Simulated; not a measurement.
# Calculated records

```
! title: Simulated STM of Pt(110)-(2x1)-Fe surface alloy
! method: plane-wave DFT, LDA, built-in PAW; Tersoff-Hamann images (and 1 further level or step)
! program: unnamed code
! settings of one run: cutoff 420 eV, 16×12×1 k-mesh, Fermi-Dirac occupations, smearing width 0.05 eV, collinear spin, surface Pt(110)-(2x1)-Fe surface alloy, biases (-0.3, -1, -2, 0.3, 1, 2) V, heights (2.5, 4) Å, PAW set soft 2, starting moments 0 0 0 0 0 0 0 0 0 3 μB
! cost: 4 runs, 16 min in all on 4 threads of Arm Neoverse V1, shared host (the runs of this entry)
! notes: The run is spin-polarised, with a total moment of 4.65 μB a cell (absolute 4.78). The program’s warnings: xc potential rough in thin density. The in-plane cell was held at the value typed in, not relaxed. Spin-orbit coupling is left out, which matters for the bands of elements this heavy.
! work function: 4.96 eV
! filled states, sample bias -0.3 V, setpoint the mean density at 2.5 Å: corrugation 0.90 Å, highest over Pt
! filled states, sample bias -0.3 V, setpoint the mean density at 4 Å: corrugation 0.41 Å, highest over Pt
! filled states, sample bias -1 V, setpoint the mean density at 2.5 Å: corrugation 0.71 Å, highest over Pt
! filled states, sample bias -1 V, setpoint the mean density at 4 Å: corrugation 0.34 Å, highest over Pt
! filled states, sample bias -2 V, setpoint the mean density at 2.5 Å: corrugation 0.64 Å, highest over Pt
! filled states, sample bias -2 V, setpoint the mean density at 4 Å: corrugation 0.32 Å, highest over Pt
! empty states, sample bias +0.3 V, setpoint the mean density at 2.5 Å: corrugation 1.1 Å, highest over Pt
! empty states, sample bias +0.3 V, setpoint the mean density at 4 Å: corrugation 0.50 Å, highest over Pt
! empty states, sample bias +1 V, setpoint the mean density at 2.5 Å: corrugation 0.73 Å, highest over Pt
! empty states, sample bias +1 V, setpoint the mean density at 4 Å: corrugation 0.30 Å, highest over Pt
! empty states, sample bias +2 V, setpoint the mean density at 2.5 Å: corrugation 0.64 Å, highest over Pt
! empty states, sample bias +2 V, setpoint the mean density at 4 Å: corrugation 0.22 Å, highest over Pt
CELL_PARAMETERS angstrom
3.92000 0.00000 0.00000
0.00000 5.54372 0.00000
0.00000 0.00000 22.84372
ATOMIC_POSITIONS crystal
Pt 0.00000 0.00000 0.37209
Pt 0.00000 0.50000 0.37209
Pt 0.50000 0.25000 0.43276
Pt 0.50000 0.75000 0.43276
Pt 0.00000 0.00000 0.48842
Pt 0.00000 0.50000 0.49170
Pt 0.50000 0.25754 0.55871
Pt 0.50000 0.74246 0.55871
Pt 0.00000 0.00000 0.60264
Fe 0.00000 0.50000 0.59931
```

[Logs are printed without paths, hosts, clocks, repeated set-up lines and the standing remarks that a program may print on its own settings, such as how far it seeks lower states.]

[Hosts, paths, dates, database ids (printed as entryN), source tags and the programs' standing remarks are cut or masked in the printed files.]
